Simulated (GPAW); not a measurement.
# 1 ML Cr on Au(001), 3 substrate layers: a ladder in the k mesh

Aim: see how far moments and order energies of 1 ML Cr on Au(001), 3 substrate layers move with the k mesh, and what each rung costs.

Method: revPBE; plane waves with GPAW's PAW setups, scalar-relativistic, in GPAW 26.7.0.

Report form: the programs' logs are mostly left out.

**1. The starting structure**

The cell holds 4 atoms: 3 Au and 1 Cr. Its edges and angles: a = 2.878 Å, b = 2.878 Å, c = 19.873 Å, α = 90.0°, β = 90.0°, γ = 90.0°. pseudomorphic film on the substrate's lattice, hard-sphere layer spacings, unrelaxed, 14 A of vacuum. Vacuum lies along c.

**2. Rung 1 (mesh 4×4×1), start ferro +**

The ladder starts at a coarse mesh; cost grows with the number of points.

order1.py reads:

```python
import json
import numpy as np
from ase import Atoms
from ase.parallel import paropen, parprint
from gpaw import GPAW

atoms = Atoms(['Au', 'Au', 'Au', 'Cr'],
    cell=[[2.877925, 0.0, 0.0],
         [0.0, 2.877925, 0.0],
         [0.0, 0.0, 19.8732]],
    scaled_positions=[[0.0, 0.0, 0.352233],
         [0.5, 0.5, 0.454632],
         [0.0, 0.0, 0.557032],
         [0.5, 0.5, 0.647767]],
    pbc=True,
    magmoms=[0.0, 0.0, 0.0, 2.5])
atoms.calc = GPAW(mode={'name': 'pw', 'ecut': 550},
    xc='revPBE',
    kpts={'size': (4, 4, 1), 'gamma': True},
    occupations={'name': 'fermi-dirac', 'width': 0.05},
    convergence={'density': 1e-05, 'energy': 1e-05},
    maxiter=200,
    symmetry={'tolerance': 1e-4},
    txt='order1.txt')
e = atoms.get_potential_energy(force_consistent=True)
res = {'free_energy': e, 'energy_sigma0': atoms.get_potential_energy(), 'fermi_energy': atoms.calc.get_fermi_level()}
res['moments'] = atoms.get_magnetic_moments().tolist()
res['total'] = atoms.get_magnetic_moment()
parprint('site moments (muB):', np.round(res['moments'], 3))
parprint(f"total moment: {res['total']:.3f} muB")
parprint(f'free energy: {e:.6f} eV')
atoms.calc.write('order1.gpw')
with paropen('results.json', 'w') as f:
    json.dump(res, f)
```

Run with:

```sh
$ OMP_NUM_THREADS=1 mpirun -n 4 gpaw python order1.py > order1.log
```

It took 18 s on 4 MPI ranks of Intel Xeon Platinum 8488C (Sapphire Rapids), shared host; peak memory 0.96 GiB; 73 s of CPU time.

Spin moment in the augmentation sphere by atom:

| atom | spin moment in the augmentation sphere (μB) |
| --- | --- |
| Au1 | 0.01 |
| Au2 | 0.05 |
| Au3 | 0.03 |
| Cr4 | 3.57 |

Read from the output:

- magnetization: 4.514 μB
- final state: ferromagnetic

After 27 cycles the largest moment stands at 3.57 μB.

**3. Rung 1 (mesh 4×2×1), start antiferro q=(0,1/2,0) +-**

The second start gives the energy difference between the two end states, the quantity that is followed up the ladder. Its q is in fractions of the reciprocal vectors of the first run's cell.

order2.py reads:

```python
import json
import numpy as np
from ase import Atoms
from ase.parallel import paropen, parprint
from gpaw import GPAW

atoms = Atoms(['Au', 'Au', 'Au', 'Au', 'Au', 'Au', 'Cr', 'Cr'],
    cell=[[2.877925, 0.0, 0.0],
         [0.0, 5.75585, 0.0],
         [0.0, 0.0, 19.8732]],
    scaled_positions=[[0.0, 0.0, 0.352233],
         [0.0, 0.5, 0.352233],
         [0.5, 0.25, 0.454632],
         [0.5, 0.75, 0.454632],
         [0.0, 0.0, 0.557032],
         [0.0, 0.5, 0.557032],
         [0.5, 0.25, 0.647767],
         [0.5, 0.75, 0.647767]],
    pbc=True,
    magmoms=[0.0, 0.0, 0.0, 0.0, 0.0, 0.0, 2.5, -2.5])
atoms.calc = GPAW(mode={'name': 'pw', 'ecut': 550},
    xc='revPBE',
    kpts={'size': (4, 2, 1), 'gamma': True},
    occupations={'name': 'fermi-dirac', 'width': 0.05},
    convergence={'density': 1e-05, 'energy': 1e-05},
    maxiter=200,
    symmetry={'tolerance': 1e-4},
    txt='order2.txt')
e = atoms.get_potential_energy(force_consistent=True)
res = {'free_energy': e, 'energy_sigma0': atoms.get_potential_energy(), 'fermi_energy': atoms.calc.get_fermi_level()}
res['moments'] = atoms.get_magnetic_moments().tolist()
res['total'] = atoms.get_magnetic_moment()
parprint('site moments (muB):', np.round(res['moments'], 3))
parprint(f"total moment: {res['total']:.3f} muB")
parprint(f'free energy: {e:.6f} eV')
atoms.calc.write('order2.gpw')
with paropen('results.json', 'w') as f:
    json.dump(res, f)
```

Run with:

```sh
$ OMP_NUM_THREADS=1 mpirun -n 4 gpaw python order2.py > order2.log
```

Elapsed: 62 s, on 4 MPI ranks; peak memory 1.4 GiB.

Spin moment in the augmentation sphere by atom:

| atom | spin moment in the augmentation sphere (μB) |
| --- | --- |
| Au1 | 0.00 |
| Au2 | 0.00 |
| Au3 | 0.00 |
| Au4 | 0.00 |
| Au5 | 0.00 |
| Au6 | 0.00 |
| Cr7 | 3.51 |
| Cr8 | -3.51 |

This step gave:

* magnetization: 0 μB
* final state: antiferromagnetic

This start lies -191.8 meV a seeded atom from the first; its largest moment is 3.51 μB.

**4. Rung 2 (mesh 4×4×1), start ferro +**

order1.py is that of step 2.

Run with:

```sh
$ OMP_NUM_THREADS=1 mpirun -n 4 gpaw python order1.py > order1.log
```

Elapsed: 19 s, on 4 MPI ranks; peak memory 0.96 GiB.

Numbers from this step:

```
magnetization  : 4.514 μB
final state    : ferromagnetic
largest moment : 3.566 μB
```

The largest moment is that of rung 1, at 1.0 times its CPU time.

**5. Rung 2 (mesh 4×2×1), start antiferro q=(0,1/2,0) +-**

order2.py is that of step 3.

Run with:

```sh
$ OMP_NUM_THREADS=1 mpirun -n 4 gpaw python order2.py > order2.log
```

Wall time 59 s (4 MPI ranks); peak memory 1.4 GiB.

Read from the output:

- magnetization: 0 μB
- final state: antiferromagnetic
- largest moment: 3.508 μB

This start lies -191.8 meV a seeded atom from the first, a change of -0.0 meV since rung 1; its largest moment is 3.51 μB.

**6. Rung 3 (mesh 6×6×1), start ferro +**

order1.py is the script of step 4 with these lines changed:

```diff
@@ -18,3 +18,3 @@
     xc='revPBE',
-    kpts={'size': (4, 4, 1), 'gamma': True},
+    kpts={'size': (6, 6, 1), 'gamma': True},
     occupations={'name': 'fermi-dirac', 'width': 0.05},
```

Run with:

```sh
$ OMP_NUM_THREADS=1 mpirun -n 4 gpaw python order1.py > order1.log
```

It took 22 s on 4 MPI ranks; peak memory 0.98 GiB.

Numbers from this step:

```yaml
magnetization: 4.425 μB
final_state: ferromagnetic
largest_moment: 3.568 μB
```

The largest moment is that of rung 2, at 1.2 times its CPU time.

**7. Rung 3 (mesh 6×3×1), start antiferro q=(0,1/2,0) +-**

order2.py is the script of step 5 with these lines changed:

```diff
@@ -22,3 +22,3 @@
     xc='revPBE',
-    kpts={'size': (4, 2, 1), 'gamma': True},
+    kpts={'size': (6, 3, 1), 'gamma': True},
     occupations={'name': 'fermi-dirac', 'width': 0.05},
```

Run with:

```sh
$ OMP_NUM_THREADS=1 mpirun -n 4 gpaw python order2.py > order2.log
```

It took 65 s on 4 MPI ranks; peak memory 1.5 GiB; 4.3 min of CPU time.

This step gave:

* magnetization: 0 μB
* final state: antiferromagnetic
* largest moment: 3.519 μB

This start lies -214.9 meV a seeded atom from the first, a change of -23.1 meV since rung 2; its largest moment is 3.52 μB.

**8. Rung 4 (mesh 8×8×1), start ferro +**

order1.py is the script of step 6 with these lines changed:

```diff
@@ -18,3 +18,3 @@
     xc='revPBE',
-    kpts={'size': (6, 6, 1), 'gamma': True},
+    kpts={'size': (8, 8, 1), 'gamma': True},
     occupations={'name': 'fermi-dirac', 'width': 0.05},
```

Run with:

```sh
$ OMP_NUM_THREADS=1 mpirun -n 4 gpaw python order1.py > order1.log
```

The job ended after 32 s (4 MPI ranks; peak memory 1 GiB).

Numbers from this step:

* magnetization: 4.596 μB
* final state: ferromagnetic
* largest moment: 3.589 μB

The largest moment moves by +0.02 μB from rung 3, at 1.4 times its CPU time.

**9. Rung 4 (mesh 8×4×1), start antiferro q=(0,1/2,0) +-**

order2.py is the script of step 7 with these lines changed:

```diff
@@ -22,3 +22,3 @@
     xc='revPBE',
-    kpts={'size': (6, 3, 1), 'gamma': True},
+    kpts={'size': (8, 4, 1), 'gamma': True},
     occupations={'name': 'fermi-dirac', 'width': 0.05},
```

Run with:

```sh
$ OMP_NUM_THREADS=1 mpirun -n 4 gpaw python order2.py > order2.log
```

The job ended after 2 min (4 MPI ranks; peak memory 1.6 GiB).

Read from the output:

```
magnetization  : 0 μB
final state    : antiferromagnetic
largest moment : 3.523 μB
```

This start lies -234.6 meV a seeded atom from the first, a change of -19.7 meV since rung 3; its largest moment is 3.52 μB.

**10. Rung 5 (mesh 12×12×1), start ferro +**

order1.py is the script of step 8 with these lines changed:

```diff
@@ -18,3 +18,3 @@
     xc='revPBE',
-    kpts={'size': (8, 8, 1), 'gamma': True},
+    kpts={'size': (12, 12, 1), 'gamma': True},
     occupations={'name': 'fermi-dirac', 'width': 0.05},
```

Run with:

```sh
$ OMP_NUM_THREADS=1 mpirun -n 4 gpaw python order1.py > order1.log
```

Run time: 51 s. Hardware: 4 MPI ranks; peak memory 1.1 GiB.

Numbers from this step:

```
magnetization  : 4.521 μB
final state    : ferromagnetic
largest moment : 3.582 μB
```

The largest moment moves by -0.01 μB from rung 4, at 1.6 times its CPU time.

**11. Rung 5 (mesh 12×6×1), start antiferro q=(0,1/2,0) +-**

order2.py is the script of step 9 with these lines changed:

```diff
@@ -22,3 +22,3 @@
     xc='revPBE',
-    kpts={'size': (8, 4, 1), 'gamma': True},
+    kpts={'size': (12, 6, 1), 'gamma': True},
     occupations={'name': 'fermi-dirac', 'width': 0.05},
```

Run with:

```sh
$ OMP_NUM_THREADS=1 mpirun -n 4 gpaw python order2.py > order2.log
```

It took 3.4 min on 4 MPI ranks; peak memory 1.8 GiB; 13 min of CPU time.

This step gave:

```
magnetization  : 0 μB
final state    : antiferromagnetic
largest moment : 3.525 μB
```

This start lies -243.2 meV a seeded atom from the first, a change of -8.6 meV since rung 4; its largest moment is 3.52 μB.

**12. The rungs together**

Ladder, by row:

| rung | mesh | state from the first start | state from the second start | second less first (meV a seeded atom) | moment, first (μB) | moment, second (μB) | CPU time (s) |
| --- | --- | --- | --- | --- | --- | --- | --- |
| 1 | 4x4x1 | ferromagnetic | antiferromagnetic | -191.8 | 3.566 | 3.508 | 318.3 |
| 2 | 4x4x1 | ferromagnetic | antiferromagnetic | -191.8 | 3.566 | 3.508 | 308.8 |
| 3 | 6x6x1 | ferromagnetic | antiferromagnetic | -214.9 | 3.568 | 3.519 | 347.4 |
| 4 | 8x8x1 | ferromagnetic | antiferromagnetic | -234.6 | 3.589 | 3.523 | 600.5 |
| 5 | 12x12x1 | ferromagnetic | antiferromagnetic | -243.2 | 3.582 | 3.525 | 1009 |

**13. Outcome**

- range of the moment in the table, second start: 3.51 to 3.52 μB
- range of CPU time: 5.1 min to 17 min
- range of the energy difference: -243 to -192 meV a seeded atom
- first rung from which all stay within 12 meV of the last: 4

**Reading.** From rung 4 on the result stays within 8.6 meV of the last rung, inside the margin of 12 meV set for it, at 59 % of the last rung's cost. The second start ends lower on every rung of the table; whether functional and cell give the true order is another question. Rungs 1 and 2 have the same input, so their agreement tests nothing.

[Logs and program files are shortened in this print: banners, set-up blocks, solver, clock and traceback lines can be left out without a mark of their own.]

[Logs are printed without paths, hosts, clocks, repeated set-up lines and the standing remarks that a program may print on its own settings, such as how far it seeks lower states.]

[Hosts, paths, dates, database ids (printed as entryN), source tags and the programs' standing remarks are cut or masked in the printed files.]

[Where a cell is said to come from a database of computed structures, the database is the Materials Project.]
